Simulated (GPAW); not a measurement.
# In2SSe monolayer: dipole along the normal against field, fitted and tested on a withheld row

System: In2SSe monolayer, 1 Se, 2 In and 1 S in the cell. Cell as run: a = 3.993, b = 3.993, c = 19.269 Å, angles 90.0, 90.0, 120.0°, 4 atoms. From the study “Screening of a field by In2SSe monolayer”.

Method: GPAW, PAW setups; layer in a repeated cell with vacuum, relaxation of atoms and in-plane cell; induced dipole against applied field (GPAW 26.7.0). Settings shared by all rows: cutoff 400 eV. The levels nearest the Fermi level on the mesh lie 1.54 eV apart, so the slab is gapped there: the smearing puts the Fermi level inside the gap, and from either face the ionisation energy is the work function plus 0.84 eV. Both are Kohn-Sham levels on the mesh, and semilocal gaps are too small, so the affinity tends to come out too large and the ionisation energy too small. The relaxation of atoms and cell ran in a fully periodic cell without the dipole layer, so the atoms of this polar layer felt a small spurious field. The layer's cell and atoms come from the relaxation; spin-orbit coupling and temperature are left out.

Computed values, one withheld:

```tsv
field (V/Å)	dipole along the normal (e·Å)
-0.2	-0.1237
-0.1	-0.0701
-0.05	-0.0433
0	-0.0165
0.05	0.0103
0.1	?
0.2	0.0907
0.3	0.1444
```

**Question.** Fit the rows given and predict the dipole along the normal at field = 0.1 V/Å.

**Law.** In a weak field the induced dipole is proportional to the field, so the points should lie on a straight line whose intercept is the permanent dipole. In symbols, p = c0 + c1 F, with dipole along the normal in e·Å.

**Fit.** Least squares on 7 rows: the means are 0.0285714 for F and -0.00117143 for the value; the sums about the means are Sxx = 0.179286 and Sxy = 0.0961243. So c1 = Sxy/Sxx = 0.536151 and c0 = -0.00117143 − c1 × 0.0285714 = -0.01649.

```tsv
field (V/Å)	computed	fit	computed − fit
-0.2	-0.1237	-0.12372	0.00002
-0.1	-0.0701	-0.07011	0.00001
-0.05	-0.0433	-0.04330	0.00000
0	-0.0165	-0.01649	-0.00001
0.05	0.0103	0.01032	-0.00002
0.2	0.0907	0.09074	-0.00004
0.3	0.1444	0.14436	0.00004
```

The slope, 0.536 e Å²/V, is the response of the cell; times 14.40 eV Å it is a polarisability volume α of 7.72 Å³. Over the cell's area of 13.81 Å², 4πα/A = 7.03 Å, which in a slab model is d (1 − 1/ε).

**Prediction.** At field = 0.1 V/Å the law predicts 0.03713 e·Å. The computed value is 0.0371 e·Å, within one unit of its last digit of the prediction. The row lies between fitted rows, so this is an interpolation. The miss is of the size of the rounding of the printed values.

Wall times in the study that this comes from, which may hold more runs than are used here (GPAW, whole script, PBE, In2SeS, 4 atoms, k-mesh 9×9, cutoff 400 eV): 8 runs, 35 to 97 s each, on 1 thread of Arm Neoverse V1, shared host.

[Logs are printed without paths, hosts, clocks, repeated set-up lines and the standing remarks that a program may print on its own settings, such as how far it seeks lower states.]

[Hosts, paths, dates, database ids (printed as entryN), source tags and the programs' standing remarks are cut or masked in the printed files.]
